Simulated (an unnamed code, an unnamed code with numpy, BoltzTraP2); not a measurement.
**What limits the mobility in Ba2SeS (invented, alpha-NaFeO2 type)**

Estimate the carrier mobilities of Ba2SeS (invented, alpha-NaFeO2 type) from masses, dielectric constants, phonons and deformation potentials. The cell was relaxed beforehand at this level; its volume lies 1.0 % over that of the starting entry.

Method: DFT PBE, scalar-relativistic, plane waves, PAW, in the unnamed code.

**1. The structure**

It takes space group R-3m (No. 166, trigonal). The conventional cell has a = 4.625 Å, b = 4.625 Å, c = 22.664 Å, α = 90.00°, β = 90.00°, γ = 120.00°. S has 6 Ba at 3.23 Å nearest. Se has 6 Ba at 3.31 Å nearest. Ba has 3 S at 3.23 Å and 3 Se at 3.31 Å nearest. Farther neighbours and most contacts between anions are not listed.

As a file:

```cif
data_structure
_symmetry_space_group_name_H-M 'R-3m:H'
_symmetry_Int_Tables_number 166
_cell_length_a 4.6251
_cell_length_b 4.6251
_cell_length_c 22.6638
_cell_angle_alpha 90.000
_cell_angle_beta 90.000
_cell_angle_gamma 120.000
_cell_volume 419.86
loop_
_atom_site_label
_atom_site_type_symbol
_atom_site_symmetry_multiplicity
_atom_site_Wyckoff_symbol
_atom_site_fract_x
_atom_site_fract_y
_atom_site_fract_z
_atom_site_occupancy
S1 S 3 a 0.00000 0.00000 0.00000 1
Se1 Se 3 b 0.66667 0.33333 0.83333 1
Ba1 Ba 6 c 0.33333 0.66667 0.91943 1
```

**2. Tight relaxation**

The runs that follow take small differences, which need a base closer to rest than an ordinary relaxation gives.

The input, input.yaml:

```yaml
crystal:
  lattice:
    - [2.3125344779, 1.3351422361, 7.5546041645]
    - [-2.3125344779, 1.3351422361, 7.5546041645]
    - [0.0, -2.6702849739, 7.5546040758]
  atoms:
    - { symbol: S, position: [1.0, 0.0, 0.0] }
    - { symbol: Se, position: [0.5, 0.5, 0.5] }
    - { symbol: Ba, position: [0.2527681203, 0.2527681203, 0.2527681203] }
    - { symbol: Ba, position: [0.7472318797, 0.7472318797, 0.7472318797] }
kpoints:
  mp_grid: { grid: [9, 9, 9] }
hamiltonian:
  xc: pbe
scf:
  occupations: { method: fixed }
output:
  forces: true
  stress: true
  eigenvalues: true
relax:
  adjacent_minimum: "off"
  f_tol: 0.001
  max_steps: 60
  cell: { stress_tol: 0.01 }
```

Command:

```bash
dft run input.yaml --threads 2 --pin off --max-ram 5120MiB --backend cpu --events-out ev --progress --plain --runs-dir out
```

Numbers of over 12 decimals in the logs are rounded to 6 here.

The log of the run:

```text
[...]
cell:  # Å, volume = 139.9816 Å³
    - [2.311998, 1.334833, 7.559714]
    - [-2.311998, 1.334833, 7.559714]
    - [0, -2.669666, 7.559714]
  atoms:
    - { symbol: S, position: [1.0, 5.551115123125783e-17, 0.0] }
    - { symbol: Se, position: [0.5, 0.5, 0.5] }
    - { symbol: Ba, position: [0.252754, 0.252754, 0.252754] }
    - { symbol: Ba, position: [0.747246, 0.747246, 0.747246] }
[key lines of the parts left out:]
SCF converged after 5 iterations
Free energy (F): -18278.631725 eV
Fermi energy:    5.958089 eV
P = ⅓ Tr σ = -0.0006 GPa (-0.006 kbar)
```

It took 17 s on 2 threads of AMD EPYC 9R45, shared host; peak memory 0.66 GiB.

Little changed from the start: no atom moved by 0.005 Å and no cell edge by 0.1 %.

Numbers from this step:

```yaml
free_energy: -18278.6317 eV
pressure: -5.86e-4 GPa
energy_per_atom: -4569.6579 eV
volume_per_atom: 35.00 Å³
vbm_k: 0, 0, 0
cbm_k: 0.1111, -0.4444, -0.4444
gap_on_the_ground_state_mesh: 2.113 eV
direct_gap_on_the_ground_state_mesh: 2.293 eV
```

**3. Effective masses**

The curvature is taken from levels at small steps around each extremum, in 13 directions and at two step lengths.

The input, input.yaml:

```yaml
crystal:
  lattice:
    - [2.3119980054, 1.3348325034, 7.5597139879]
    - [-2.3119980054, 1.3348325034, 7.5597139879]
    - [0.0, -2.669665509, 7.5597138992]
  atoms:
    - { symbol: S, position: [1.0, 0.0, 0.0] }
    - { symbol: Se, position: [0.5, 0.5, 0.5] }
    - { symbol: Ba, position: [0.252753963, 0.252753963, 0.252753963] }
    - { symbol: Ba, position: [0.747246037, 0.747246037, 0.747246037] }
kpoints:
  mp_grid: { grid: [9, 9, 9] }
hamiltonian:
  xc: pbe
scf:
  occupations: { method: gaussian, width: 0.01 }
  n_extra_bands: 10
output:
  eigenvalues: true
  eigenstates:
    kpoints:
      - [0.0, -0.5, -0.5]
      - [0.002943727, -0.502943727, -0.5]
      - [0.001699562, -0.498300438, -0.503399124]
      - [0.009625327, -0.490374673, -0.490374673]
      - [0.003283301, -0.500879758, -0.502403543]
      - [0.000879758, -0.503283301, -0.497596457]
      - [0.008887663, -0.495275396, -0.493193866]
      - [-0.004724604, -0.508887663, -0.506806134]
      [... 151 more points cut here ...]
checkpoint:
  read: start.run
  write: ck
  compress: false
  write_wavefunctions: false
  write_every: 100000
```

The log of the run:

```text
Warning: checkpoint.read: basis.xc_grid differs: saved 2, current 1 (points along each axis for each point of the dense box; where the key is left out runs that use forces, runs that use the stress, dielectric runs by a finite field, finite-displacement phonons, runs of phonons.displacement_patterns under a GGA or a meta-GGA, phonons by method: dfpt, dielectric runs by the response, runs on support functions, runs on [...]
[...]
--- Band table (eV; the first three rows and the last of 85) ---
  k-point 0: bands = [... 17 lower, 4.8896, 5.9099, 5.9581, 5.9581, 9.2041, 9.6938, 9.6938, 9.6972, ... 6 higher]
  k-point 1: bands = [... 17 lower, 4.9661, 5.5672, 5.8248, 5.8861, 9.5312, 9.5779, 9.9316, 9.9334, ... 6 higher]
  k-point 2: bands = [... 17 lower, 5.0080, 5.2614, 5.6087, 5.7265, 9.2876, 10.1376, 10.3648, 10.5671, ... 6 higher]
  k-point 84: bands = [... 17 lower, 5.0969, 5.3668, 5.6086, 5.6163, 9.3635, 9.7932, 10.3593, 10.5766, ... 6 higher]
[key lines of the parts left out:]
SCF converged after 2 iterations
Free energy (F): -18278.631771 eV
Fermi energy:    7.014631 eV
```

The job ended after 7.6 s (2 threads; peak memory 0.66 GiB).

Numbers from this step:

| Item | Value |
| --- | --- |
| free energy | -18278.6318 eV |
| gap | 2.080 eV |
| least direct gap at the extrema | 2.257 eV |

Principal masses from central differences at 0.008 and 0.03 1/Å; none where several bands meet, where no mass tensor could be fitted or where the gap at the point is too small for a parabola. Band extrema:

```tsv
band	point	k1	k2	k3	valleys in the zone	degeneracy	E - E_VBM (eV)	direct gap there (eV)	m1 (m_e)	m2 (m_e)	m3 (m_e)	DOS mass of one valley (m_e)	conductivity mass (m_e)	non-parabolicity (1/eV)
conduction	F	0	-0.5	-0.5	3	1	2.08	2.257	0.325	0.329	1.31	0.52	0.436	-
valence	Γ	0	0	0	1	2	0	3.246	-	-	-	-	-	-
valence	F	0	-0.5	-0.5	3	1	-0.1771	2.257	0.365	0.836	14.3	1.63	0.748	-
```

The refined gap is 2.080 eV, 33 meV under the value on the ground-state mesh, which misses an extremum. Spin–orbit coupling is left out, and with these heavy atoms it can move the edges and change the masses.

**4. Deformation potentials**

Levels of different cells share no zero. Differences between bands need none; single edges are taken against a deep semicore band.

This step: DFT PBE, scalar-relativistic, plane waves, PAW (unnamed code with numpy post-processing).

Numbers from this step:

* modulus for uniform scaling (Voigt): 38.7 GPa
* conduction volume potential: 1.615 eV, from the deepest semicore band
* valence volume potential: 0.138 eV, from the deepest semicore band
* longitudinal constants: 67.1, 67.1, 61.5 GPa, along x, y and z of the run's Cartesian frame, ions relaxed
* bulk modulus: 38.7 GPa
* volume deformation potential of the gap: 1.477 eV, dE_gap/dlnV
* pressure coefficient of the gap: -38.2 meV/GPa

Central differences at +-0.005; hydro per unit volume strain; mean over a degenerate set; potential at the nuclei: smooth potential under a Gaussian of 0.2 Å, mean over atoms; neither reference gives absolute potentials; axial rows are left out, since a level close to the edge can cross it under strain. Deformation, by row:

```tsv
strain	band	point	kx (Å⁻¹)	ky (Å⁻¹)	kz (Å⁻¹)	dE/d(strain), from the electrostatic potential at the nuclei (eV)	the same from the deepest semicore band (eV)	lowest branch less the mean (eV)	highest branch less the mean (eV)
hydro	conduction	F	0.679	0.392	-0.277	-	1.615	-	-
hydro	valence	Γ	0	0	0	-	0.138	0	0
```

One per cent more volume, by uniform scaling, moves the gap of 2.08 eV by +15 meV.

**5. Linear response at Γ**

Polar scattering is set by the two dielectric constants and the longitudinal optical modes, which linear response at the zone centre gives.

This step: DFT PBE, scalar-relativistic, plane waves, PAW (unnamed code).

input.yaml, the sections that differ from step 3:

```yaml
scf:
  occupations: { method: fixed }
output:
  eigenvalues: true
phonons:
  method: dfpt
  dielectric: true
  rigid_motions: translations
# crystal, kpoints, hamiltonian: as in step 3
# checkpoint: removed
```

The log of the run:

```text
[...]
Crystal: 4 atoms, lattice volume = 139.982 Å³
Basis set: ecut = 420 eV, 2743 PW (Γ), exchange–correlation on 108×108×108 points (8 copies of the dense FFT grid, shifted against one another)
Bands: 26, of which v1, the nominal top of the filled ones, is band 21 counted from 1 (20 counted from 0)
Symmetry: 12 space group operations
k-points: 205 of 729 (irreducible under 2 space group operations, time reversal used)
[...]
optical modes at Γ + LO–TO along q̂ = [1.0000, 0.0000, 0.0000]:
      ω (cm⁻¹)  modes    IR ((D/Å)²/amu)
[...]
optical modes at Γ + LO–TO along q̂ = [0.0000, 1.0000, 0.0000]:
      ω (cm⁻¹)  modes    IR ((D/Å)²/amu)
[...]
optical modes at Γ + LO–TO along q̂ = [0.0000, 0.0000, 1.0000]:
      ω (cm⁻¹)  modes    IR ((D/Å)²/amu)
[...]
125.66      1             0.0000
        141.83      2            10.5306
        151.77      1             1.3700
        224.80      1             7.9579
[key lines of the parts left out:]
SCF converged after 9 iterations
Free energy (F): -18278.631725 eV
Fermi energy:    5.958089 eV
```

The job ended after 4.9 min (2 threads; peak memory 3.7 GiB; 9.6 min of CPU time).

Numbers from this step:

```
free energy : -18278.6317 eV
CBM k       : 0.4444, 0.4444, -0.1111
point group : -3m
```

ε∞:

```
5.00 0.00 0.00
0.00 5.00 0.00
0.00 0.00 4.99
```

ε₀ (ions relaxed, fixed cell):

```
14.89  0.00  0.00
 0.00 14.89  0.00
 0.00  0.00 14.78
```

Born charge (rows field, columns displacement) (e), principal values of the symmetric part by kind of site:

```tsv
atom	atoms with these values	low	middle	high	mean
S1	1	-2.69	-2.66	-2.66	-2.67
Se2	1	-2.53	-2.53	-2.51	-2.52
Ba3	2	2.60	2.60	2.60	2.60
```

In full for Se2:

```
-2.53  0.00  0.00
 0.00 -2.53  0.00
 0.00  0.00 -2.51
```

Transverse modes. Lines of the infrared spectrum (strongest = 100):

```tsv
position (cm⁻¹)	label	IR intensity ((D/A)^2/amu), degenerate modes summed, relative
68	Eg	0.0
101	Eu	75
109	A2u	63
126	A1g	0.0
142	Eu	100
182	A2u	26
```

No LO-TO term; unit eigenvectors of the mass-weighted matrix. The modes at Γ (shares of kinetic energy by element, %):

```tsv
mode	frequency (cm⁻¹)	symmetry	S %	Se %	Ba %
1	0.0	-	8	20	71
2	0.0	-	8	20	71
3	0.0	-	8	20	71
4	68.2	Eg	0	0	100
5	68.2	Eg	0	0	100
6	101.3	Eu	0	77	23
7	101.3	Eu	0	77	23
8	108.7	A2u	10	62	28
9	125.7	A1g	0	0	100
10	141.8	Eu	92	3	6
11	141.8	Eu	92	3	6
12	182.4	A2u	82	17	1
```

Displacements in mode 5 (68.2 cm⁻¹), the largest set to 1:
```
S1   0.00  0.00  0.00
Se2  0.00  0.00  0.00
Ba3  1.00  0.11  0.00
Ba4 -1.00 -0.11  0.00
```

Displacements in mode 9 (125.7 cm⁻¹), the largest set to 1:
```
S1   0.00  0.00  0.00
Se2  0.00  0.00  0.00
Ba3  0.00  0.00 -1.00
Ba4  0.00  0.00  1.00
```

The ions raise the dielectric constant from 5.00 to 14.9, as means over the axes. At Γ itself the modes leave out the LO-TO term; with it the longitudinal polar modes lie above their transverse partners.

**6. Polaron and mobility models**

The masses and dielectric data now enter closed formulas: Feynman's polaron for polar coupling.

This step: DFT PBE, scalar-relativistic, plane waves, PAW (unnamed code with numpy post-processing).

This step gave:

| Item | Value |
| --- | --- |
| electron hydrogenic level | 26.9 meV, effective-mass donor or acceptor, conductivity mass and static constant |
| electron bohr radius | 18 Å |

Isotropic Froehlich model, one effective LO mode; binding, v, w, mass and radius near 0 K, while the mobility takes v and w at 300 K. Polarons, by row:

```tsv
carrier	Froehlich alpha	alpha hw (meV)	Feynman binding energy (meV)	v	w	model mass v²/w² (band masses)	radius (Å)	Hellwarth mobility at 300 K (cm²/Vs)
electron	2.21	56.4	58.5	3.23	2.64	1.5	28.2	26
hole	3.37	86.1	91	3.46	2.43	2.02	14.5	5.8
```

Polar modes alone. Electron mobility, Hellwarth polaron against temperature:

```tsv
temperature (K)	electron mobility, Hellwarth polaron (cm²/Vs)
100	109
150	52.3
200	36.8
300	26
400	21.7
500	19.2
700	16.3
```

Polar modes alone. Hole mobility, Hellwarth polaron against temperature:

```tsv
temperature (K)	hole mobility, Hellwarth polaron (cm²/Vs)
100	22.8
150	11
200	7.89
300	5.8
400	4.99
500	4.53
700	3.97
```

Formulas: α = (e²/4πε₀ħ)(1/ε∞ − 1/ε₀)√(m/2ħω) with the density-of-states mass of one valley; Feynman's variational v and w at temperature (Ōsaka), with Hellwarth's mobility on the conductivity mass; acoustic rate ∝ D² kT g(E)/C; Brooks–Herring impurities; elastic rates added at each energy, and the polar term solved with its in-scattering on Rode's ladder of energies E ± ħω; hydrogenic level 13.6 eV · m/ε₀² on the conductivity mass.

The models took:

| Property | Result |
| --- | --- |
| masses from | DFT PBE, scalar-relativistic, plane waves, PAW  |
| coupling from | DFT PBE, scalar-relativistic, plane waves, PAW  |
| ε∞ | 4.999  |
| ε static | 14.85  |
| LO energy | 25.58 meV, effective (Hellwarth-Biaggio B) |
| longitudinal modulus | 65.3 GPa |
| potential reference | deepest semicore band  |
| electron DOS mass | 0.52 m_e, one valley and band |
| electron conductivity mass | 0.436 m_e |
| electron valleys or bands | 3  |
| hole DOS mass | 1.21 m_e, one valley and band |
| hole conductivity mass | 0.996 m_e |
| hole valleys or bands | 2  |

**7. What came out**

```yaml
electron_polaron: α = 2.21, binding 58.5 meV, Hellwarth mobility (polar modes) 26 cm²/Vs at 300 K
hole_polaron: α = 3.37, binding 91 meV, Hellwarth mobility (polar modes) 5.8 cm²/Vs at 300 K
electron_hydrogenic_level: 26.9 meV, effective-mass donor or acceptor, conductivity mass and static constant
electron_bohr_radius: 18 Å
```

**Reading.** Both carriers couple with intermediate strength, and form large polarons of raised mass. No relaxation-time mobility is given for the electron: the model takes no shear part into its acoustic potential for this edge. No relaxation-time mobility is given for the hole: its polar coupling is too strong for a scattering picture. The continuum model cannot tell whether a carrier traps itself on a few atoms, as holes do in many halides and oxides. The masses differ strongly by direction, which one averaged mobility hides. These are closed-form models on parabolic, isotropic bands, good for trends. They leave out intervalley, optical deformation and piezoelectric scattering, so where polar coupling is weak the mobilities can be several times too high, for holes up to ten times. Semilocal functionals usually give gaps that are too small, and light masses that are too light along with them. Spin–orbit coupling is left out, which can shift and split bands of the heavier elements. The structure was built on a prototype and is not known to exist; its stability against other structures was not tested.

[Launcher and loader lines and one remark on files are left out of these logs.]

[Logs are printed without paths, hosts, clocks, repeated set-up lines and the standing remarks that a program may print on its own settings, such as how far it seeks lower states.]

[Hosts, paths, dates, database ids (printed as entryN), source tags and the programs' standing remarks are cut or masked in the printed files.]
